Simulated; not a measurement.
**From PBE to G0W0: Y2CF2/Y2CF2 (MXene multilayer)**

Aim: the quasiparticle gap of Y2CF2/Y2CF2 (MXene multilayer), starting from PBE.

Main program and level: unnamed code; PBE, then G0W0 on it, plane waves, PAW.

## (1) The starting structure

The cell holds 10 atoms: 2 C, 4 Y and 4 F. Cell: a = 3.560 Å, b = 3.560 Å, c = 50.600 Å, α = 90.0°, β = 90.0°, γ = 120.0°. It derives from C1F2Y2. Regions: layer 1 (Y2CF2), 5 atoms (1 C, 2 Y and 2 F); layer 2 (Y2CF2), 5 atoms (1 C, 2 Y and 2 F). Vacuum lies along c.

Structure file:

```xyz
10
Lattice="3.5600 0.0000 0.0000 -1.7800 3.0831 0.0000 0.0000 0.0000 50.6000" Properties=species:S:1:pos:R:3
C     0.0000    0.0000   21.7000
Y     0.0000    2.0554   23.0000
Y     1.7800    1.0277   20.4000
F     1.7800    1.0277   23.9500
F     0.0000    2.0554   19.4500
C     0.0000    0.0000   28.9000
Y     0.0000    2.0554   30.2000
Y     1.7800    1.0277   27.6000
F     1.7800    1.0277   31.1500
F     0.0000    2.0554   26.6500
```

The start is a generated structure, not a measured one. At the settings of the band run the largest force is still 0.07 eV/Å. The default PAW set here is soft_2. Its files were made with PBE. The Coulomb interaction is cut off across the vacuum.

## (2) Relaxation

A relaxation at this level of theory: leftover forces would pass straight into the levels.

This step: DFT, PBE-D3(BJ), plane waves, PAW.

input.yaml reads:

```yaml
crystal:
  lattice:
    - [3.56, 0.0, 0.0]
    - [-1.78, 3.0830504375, 0.0]
    - [0.0, 0.0, 50.6]
  atoms:
    - { symbol: C, position: [0.0, 0.0, 0.4288537549] }
    - { symbol: "Y", position: [0.3333333333, 0.6666666667, 0.4545454545] }
    - { symbol: "Y", position: [0.6666666667, 0.3333333333, 0.4031620553] }
    - { symbol: F, position: [0.6666666667, 0.3333333333, 0.4733201581] }
    - { symbol: F, position: [0.3333333333, 0.6666666667, 0.3843873518] }
    - { symbol: C, position: [0.0, 0.0, 0.5711462451] }
    - { symbol: "Y", position: [0.3333333333, 0.6666666667, 0.5968379447] }
    - { symbol: "Y", position: [0.6666666667, 0.3333333333, 0.5454545455] }
    - { symbol: F, position: [0.6666666667, 0.3333333333, 0.6156126482] }
    - { symbol: F, position: [0.3333333333, 0.6666666667, 0.5266798419] }
  periodic: [true, true, false]
kpoints:
  mp_grid: { grid: [9, 9, 1] }
hamiltonian:
  xc: pbe
  dispersion: d3bj
scf:
  occupations: { method: fermi_dirac, width: 0.02 }
relax:
  f_tol: 0.01
  max_steps: 100
  cell: {}
```

The run is started by

```bash
> dft run input.yaml --threads 4 --pin off --max-ram 17510MiB --backend cpu --events-out ev --progress --plain --runs-dir out
```

Numbers of over 12 decimals in the logs are rounded to 6 here.

What it wrote:

```text
Engine: dft, aarch64-unknown-linux-gnu
Pseudopotentials: kind: paw
Pseudopotential: C, paw, valence charge 4, recommended cutoff 420 eV (normal), C.paw
Pseudopotential: Y, paw, valence charge 11, recommended cutoff 420 eV (normal), Y.paw
Pseudopotential: F, paw, valence charge 7, recommended cutoff 420 eV (normal), F.paw
Functional definition: PBE
  parameter kappa = 0.804
  parameter beta = 0.066725
  exchange = pbe_x(kappa = kappa, mu = beta*pi^2/3)
  correlation = pbe_c(beta = beta)
Crystal: 10 atoms, lattice volume = 555.368 Å³
Basis set: ecut = 420 eV, 10711 PW (Γ), exchange–correlation on 48×48×720 points (8 copies of the dense FFT grid, shifted against one another)
Bands: 50, of which v1, the nominal top of the filled ones, is band 40 counted from 1 (39 counted from 0)
Symmetry: 12 space group operations
Space group: P-3m1 (ITA 164), of the structure as read, at distance tolerance 8.2e-5 Å
k-points: 12 of 81
Non-local potential: C, projectors of the file, l = 0: 2, l = 1: 2, l = 2: 1
Non-local potential: Y, projectors of the file, l = 0: 3, l = 1: 2, l = 2: 2, l = 3: 1
Non-local potential: F, projectors of the file, l = 0: 2, l = 1: 2, l = 2: 1
PAW form: soft (Blöchl's): semilocal exchange-correlation on the pseudo side does not see the compensation charge
PAW one-centre angular grid: C, 110 points (default); XC on 64 Gauss nodes
PAW one-centre angular grid: Y, 590 points (default); XC on 64 Gauss nodes
PAW one-centre angular grid: F, 110 points (default); XC on 64 Gauss nodes
Initial density: superposition of atomic densities (neutral atoms: chi_scale 0, normalization atom), corrected by the library's trained network
Initial wavefunctions: pseudopotential atomic-orbital guess
Functional: x = pbe(κ = 0.804, μ = 0.219515), c = pbe(β = 0.066725)
SCF iter   1: F=—  HF=-19143.805975 eV  |F-HF|=—  |Δ(HF+E_count)|=         —  Δρ=2.67e-3  dr2=6.10e-2  ethr=1.77e-3  ⟨swp⟩=18.1  Hψ=4225  notcnv=0  defer=3
preconditioner: auto → Resta (q_TF=auto, 1.975 Å⁻¹)  ε∞=1.7  [insulator: Δε(μ)=1.449 eV  Ē_g=14.695 eV  σ=0.020 eV  W_gap=1.00  n_scr=30 (ndim 8)  ℏωp=12.6 eV  f_vac=0.717  D(μ)=0.00/eV (n_scr^D=0)  ε∞_Penn≈1.7  vacuum switching on, ρ_ref=1.6e-2 e/Å³]
SCF iter   2: F=—  HF=-19143.804477 eV  |F-HF|=—  |Δ(HF+E_count)|=   1.50e-3  Δρ=1.66e-3  dr2=5.91e-2  ethr=7.63e-5  ⟨swp⟩=6.0  Hψ=1581  notcnv=0  defer=36
SCF iter   3: F=—  HF=-19143.798811 eV  |F-HF|=—  |Δ(HF+E_count)|=   5.67e-3  Δρ=9.60e-4  dr2=1.31e-2  ethr=7.39e-5  ⟨swp⟩=3.9  Hψ=824  notcnv=0  defer=36
SCF iter   4: F=—  HF=-19143.798151 eV  |F-HF|=—  |Δ(HF+E_count)|=   6.60e-4  Δρ=6.44e-4  dr2=2.28e-3  ethr=1.64e-5  ⟨swp⟩=2.9  Hψ=1018  notcnv=0  defer=42
SCF iter   5: F=—  HF=-19143.797932 eV  |F-HF|=—  |Δ(HF+E_count)|=   2.19e-4  Δρ=1.98e-4  dr2=1.90e-4  ethr=2.86e-6  ⟨swp⟩=3.1  Hψ=1150  notcnv=0  defer=42
SCF iter   6: F=—  HF=-19143.797989 eV  |F-HF|=—  |Δ(HF+E_count)|=   5.68e-5  Δρ=5.93e-5  dr2=3.06e-5  ethr=2.37e-7  ⟨swp⟩=3.5  Hψ=1219  notcnv=0  defer=42
SCF iter   7: F=—  HF=-19143.798068 eV  |F-HF|=—  |Δ(HF+E_count)|=   7.91e-5  Δρ=3.97e-5  dr2=9.22e-6  ethr=3.83e-8  ⟨swp⟩=3.9  Hψ=1269  notcnv=0  defer=40
SCF iter   8: F=—  HF=-19143.798066 eV  |F-HF|=—  |Δ(HF+E_count)|=   1.75e-6  Δρ=1.67e-5  dr2=1.32e-6  ethr=1.15e-8  ⟨swp⟩=2.8  Hψ=1011  notcnv=0  defer=40
SCF iter   9: F=—  HF=-19143.798066 eV  |F-HF|=—  |Δ(HF+E_count)|=   3.11e-7  Δρ=1.19e-5  dr2=6.96e-7  ethr=1.65e-9  ⟨swp⟩=3.1  Hψ=1262  notcnv=0  defer=40
SCF iter  10: F=-19143.798066 eV  HF=-19143.798066 eV  |F-HF|=1.05e-8  |Δ(HF+E_count)|=   1.47e-7  Δρ=1.71e-6  dr2=1.52e-8  ethr=1.25e-10  ⟨swp⟩=4.4  Hψ=2996  notcnv=0
SCF 1 converged in 10 iterations: F = -19143.798066 eV  dr2 = 1.52e-8
  greatest PAW one-centre occupation: 0.993 electrons in one spin orbital (limit 2), on the Y atom at site 6 (counted from 0), in its partial waves of l = 0
relax step   1: F+E_penalty+E_count = -19143.79806624 eV  Δ(F+E_penalty+E_count) = +0.000e0 eV  max|allowed force component| = 1.624e0 eV/Å  Δτ_max = 0.0000 Å  P = +11.283 N/m  Ω = 555.368 Å³  fix = [c, alpha, beta]  reactions: c +0.000 N/m  (10 SCF iters, dr2 threshold 1.00e-7 eV, accepted)
[... from here on, the SCF cycles and remarks between the steps are left out ...]
relax step   2: F+E_penalty+E_count = -19144.58999741 eV  Δ(F+E_penalty+E_count) = -7.919e-1 eV  max|allowed force component| = 7.311e-1 eV/Å  Δτ_max = 0.1948 Å  P = +0.851 N/m  Ω = 561.743 Å³  energy of the carried Pulay correction = -3.877e-3 eV  fix = [c, alpha, beta]  reactions: c +0.000 N/m  (9 SCF iters, dr2 threshold 1.00e-6 eV, accepted)
relax step   3: F+E_penalty+E_count = -19144.76833231 eV  Δ(F+E_penalty+E_count) = -1.783e-1 eV  max|allowed force component| = 8.595e-2 eV/Å  Δτ_max = 0.1923 Å  P = -2.789 N/m  Ω = 566.313 Å³  energy of the carried Pulay correction = -6.629e-3 eV  fix = [c, alpha, beta]  reactions: c -0.000 N/m  (9 SCF iters, dr2 threshold 1.00e-6 eV, accepted)
relax step   4: F+E_penalty+E_count = -19144.81739310 eV  Δ(F+E_penalty+E_count) = -4.906e-2 eV  max|allowed force component| = 2.423e-1 eV/Å  Δτ_max = 0.1912 Å  P = +1.150 N/m  Ω = 556.687 Å³  energy of the carried Pulay correction = -8.057e-4 eV  fix = [c, alpha, beta]  reactions: c +0.000 N/m  (9 SCF iters, dr2 threshold 1.00e-6 eV, accepted)
relax step   5: F+E_penalty+E_count = -19144.84106927 eV  Δ(F+E_penalty+E_count) = -2.368e-2 eV  max|allowed force component| = 1.024e-1 eV/Å  Δτ_max = 0.0399 Å  P = +0.059 N/m  Ω = 561.426 Å³  energy of the carried Pulay correction = -3.685e-3 eV  fix = [c, alpha, beta]  reactions: c +0.000 N/m  (8 SCF iters, dr2 threshold 1.00e-6 eV, accepted)
relax step   6: F+E_penalty+E_count = -19144.84731939 eV  Δ(F+E_penalty+E_count) = -6.250e-3 eV  max|allowed force component| = 3.649e-2 eV/Å  Δτ_max = 0.0714 Å  P = -0.119 N/m  Ω = 564.668 Å³  energy of the carried Pulay correction = -5.641e-3 eV  fix = [c, alpha, beta]  reactions: c -0.000 N/m  (9 SCF iters, dr2 threshold 6.55e-7 eV, accepted)
relax step   7: F+E_penalty+E_count = -19144.84758267 eV  Δ(F+E_penalty+E_count) = -2.633e-4 eV  max|allowed force component| = 6.002e-3 eV/Å  Δτ_max = 0.0070 Å  P = +0.010 N/m  Ω = 564.569 Å³  energy of the carried Pulay correction = -5.581e-3 eV  fix = [c, alpha, beta]  reactions: c +0.000 N/m  (7 SCF iters, dr2 threshold 8.32e-8 eV, accepted)
relax step   8: F+E_penalty+E_count = -19144.85388876 eV  Δ(F+E_penalty+E_count) = -6.306e-3 eV  max|allowed force component| = 5.909e-3 eV/Å  Δτ_max = 0.0000 Å  P = +0.165 N/m  Ω = 564.569 Å³  fix = [c, alpha, beta]  reactions: c +0.000 N/m  stress off target by 1.65e-1 N/m on what of the cell is left free  SCF on the basis re-selected at this cell (its energy is not comparable with the rows above)  (8 SCF iters)
relax step   9: F+E_penalty+E_count = -19144.85359707 eV  Δ(F+E_penalty+E_count) = +2.917e-4 eV  max|allowed force component| = 1.668e-3 eV/Å  Δτ_max = 0.0034 Å  P = +0.003 N/m  Ω = 565.145 Å³  energy of the carried Pulay correction = -3.614e-4 eV  fix = [c, alpha, beta]  reactions: c +0.000 N/m  (7 SCF iters, dr2 threshold 1.44e-8 eV, accepted)
relax step  10: F+E_penalty+E_count = -19144.85404778 eV  Δ(F+E_penalty+E_count) = -4.507e-4 eV  max|allowed force component| = 1.678e-3 eV/Å  Δτ_max = 0.0000 Å  P = +0.006 N/m  Ω = 565.145 Å³  fix = [c, alpha, beta]  reactions: c +0.000 N/m  stress off target by 6.49e-3 N/m on what of the cell is left free  SCF on the basis re-selected at this cell (its energy is not comparable with the rows above)  (7 SCF iters)
basis re-selected at this cell: Δ(F+E_penalty+E_count) = -4.507e-4 eV, ΔP = +0.004 N/m vs the last step (what re-selecting the basis moved, of the pressure what is left beyond the Pulay correction that the steps carried, after the strain that the cell walked since its last selection, with what the two solves' SCF thresholds leave and, on support functions, any second-order correction that the steps lacked; it is no measure of the basis error at this ecutwfc). The dense FFT grid was sized anew with the basis: this SCF ran on 25×25×360 points, the steps before it on 24×24×360, so part of this shift can come from that change (see relax.cell in the input reference). [rest of the remark cut]
SCF converged after 7 iterations
Free energy (F): -19144.854048 eV
Harris-Foulkes:  -19144.854048 eV  (|F-HF|=1.34e-8)
Internal energy: -19144.854048 eV  (E = F + TS)
E sigma→0 (E₀):  -19144.854048 eV
Fermi energy:    -3.670623 eV
--- Per-component energies (eV) ---
  E_band       = -1566.390923
  E_kinetic    = 2229.452283
  E_local      = -436269.252195  (includes V_loc(G=0)·N_el)
  E_nonlocal   = 544.808792
  E_hartree    = 216875.547176
  E_xc         = -1115.707002
  E_vxc        = -1333.757529  (∫ρ·V_xc dr)
  E_paw        = -12300.619821  (= ΣΔE_a)
  E_vpaw       = -488.744897  (= ΣTr[D̂ρ^β])
  E_aug_tail   = 0.008295  (compensation charges beyond the density's cutoff)
  E_ewald      = 210892.755991
  E_disp       = -1.847565  (pairwise vdW)
  E_smearing   = -0.000000  (= −TS)
  E_closure    = -0.000000  (closes the sum)
  Σ components = -19144.854048   (vs F -19144.854048, Δ=0.00e0)
--- Forces (eV/Å), atoms counted from 1 ---
  atom   1  C      0.00000000     0.00000000    -0.00047750
  atom   2  Y      0.00000000    -0.00000000    -0.00027291
  atom   3  Y      0.00000000    -0.00000000    -0.00014899
  atom   4  F      0.00000000     0.00000000    -0.00014715
  atom   5  F     -0.00000000     0.00000000     0.00167760
  atom   6  C      0.00000000     0.00000000     0.00047750
  atom   7  Y     -0.00000000     0.00000000     0.00014899
  atom   8  Y     -0.00000000     0.00000000     0.00027291
  atom   9  F     -0.00000000     0.00000000    -0.00167760
  atom  10  F      0.00000000     0.00000000     0.00014715
  max |Σ_I F_I| component: 1.16e-18 eV/Å
--- 2D stress c σ (N/m, compression-positive) ---
        0.006486      -0.000000      -0.000000
       -0.000000       0.006486      -0.000000
       -0.000000      -0.000000       0.000000
  P = ½ c Tr σ = 0.0065 N/m
--- Relaxed structure (8 steps of the walk, 8 accepted, 2 SCFs on fresh bases) ---
  F+E_penalty+E_count = -19144.85404778 eV   max|allowed force component| = 1.678e-3 eV/Å   (the final SCF, on the basis selected at the relaxed cell)
  cell:  # Å, volume = 565.1447 Å³
    - [3.591197, 0, 0]
    - [-1.795599, 3.110068, 0]
    - [0, 0, 50.6]
  atoms:
    - { symbol: C, position: [2.089535262828242e-18, 4.179070525656483e-18, 0.435734] }
    - { symbol: Y, position: [0.333333, 0.666667, 0.462611] }
    - { symbol: Y, position: [0.666667, 0.333333, 0.408751] }
    - { symbol: F, position: [0.666667, 0.333333, 0.484841] }
    - { symbol: F, position: [0.333333, 0.666667, 0.385826] }
    - { symbol: C, position: [-2.0895352628282408e-18, -4.179070525656483e-18, 0.564266] }
    - { symbol: Y, position: [0.333333, 0.666667, 0.591249] }
    - { symbol: Y, position: [0.666667, 0.333333, 0.537389] }
    - { symbol: F, position: [0.666667, 0.333333, 0.614174] }
    - { symbol: F, position: [0.333333, 0.666667, 0.515159] }
```

It took 72 s on 4 threads of Arm Neoverse V1, shared host; peak memory 1.2 GiB; 4.4 min of CPU time.

Step by step:

| step | energy less that of the first step (eV) | largest force component (eV/Å) | volume (Å³) |
| --- | --- | --- | --- |
| 1 | 0.0000 | 1.6239 | 555.37 |
| 2 | -0.7919 | 0.7311 | 561.74 |
| 3 | -0.9703 | 0.0859 | 566.31 |
| 4 | -1.0193 | 0.2423 | 556.69 |
| 5 | -1.0430 | 0.1024 | 561.43 |
| 6 | -1.0493 | 0.0365 | 564.67 |
| 7 | -1.0495 | 0.0060 | 564.57 |
| 8* | -1.0558 | 0.0059 | 564.57 |
| 9 | -1.0555 | 0.0017 | 565.14 |
| 10* | -1.0560 | 0.0017 | 565.14 |

Relaxation steps marked * repeat the geometry before them on a plane-wave basis chosen anew for their cell, so energy and pressure can jump there.

The run keeps the 12 symmetry operations that it works with, so distortions that break them were not tested.

| cell as run | before | after | change |
| --- | --- | --- | --- |
| a (Å) | 3.560 | 3.591 | +0.9 % |
| b (Å) | 3.560 | 3.591 | +0.9 % |

The atoms that moved most (Å, along periodic axes as changes of fractional coordinates times the final cell, across vacuum about the mean position):

| atom | dx | dy | dz | length |
| --- | --- | --- | --- | --- |
| F10 | 0.000 | 0.000 | -0.583 | 0.583 |
| F4 | 0.000 | 0.000 | 0.583 | 0.583 |
| Y2 | 0.000 | 0.000 | 0.408 | 0.408 |
| Y8 | 0.000 | 0.000 | -0.408 | 0.408 |
| C1 | 0.000 | 0.000 | 0.348 | 0.348 |
| C6 | 0.000 | 0.000 | -0.348 | 0.348 |
| Y7 | 0.000 | 0.000 | -0.283 | 0.283 |
| Y3 | 0.000 | 0.000 | 0.283 | 0.283 |

(Continued in part 2 of 3.)

[Paths, hosts, dates, memory and timing lines, banners, echoed tables and standing remarks are left out of the program output.]

[Logs are printed without paths, hosts, clocks, repeated set-up lines and the standing remarks that a program may print on its own settings, such as how far it seeks lower states.]

[Runs of the session that timed out or met a known fault of the program may be left out.]

[Cells called generated may have been cut or substituted from an entry of the Crystallography Open Database or the Materials Project.]

[Hosts, paths, dates, database ids (printed as entryN), source tags and the programs' standing remarks are cut or masked in the printed files.]
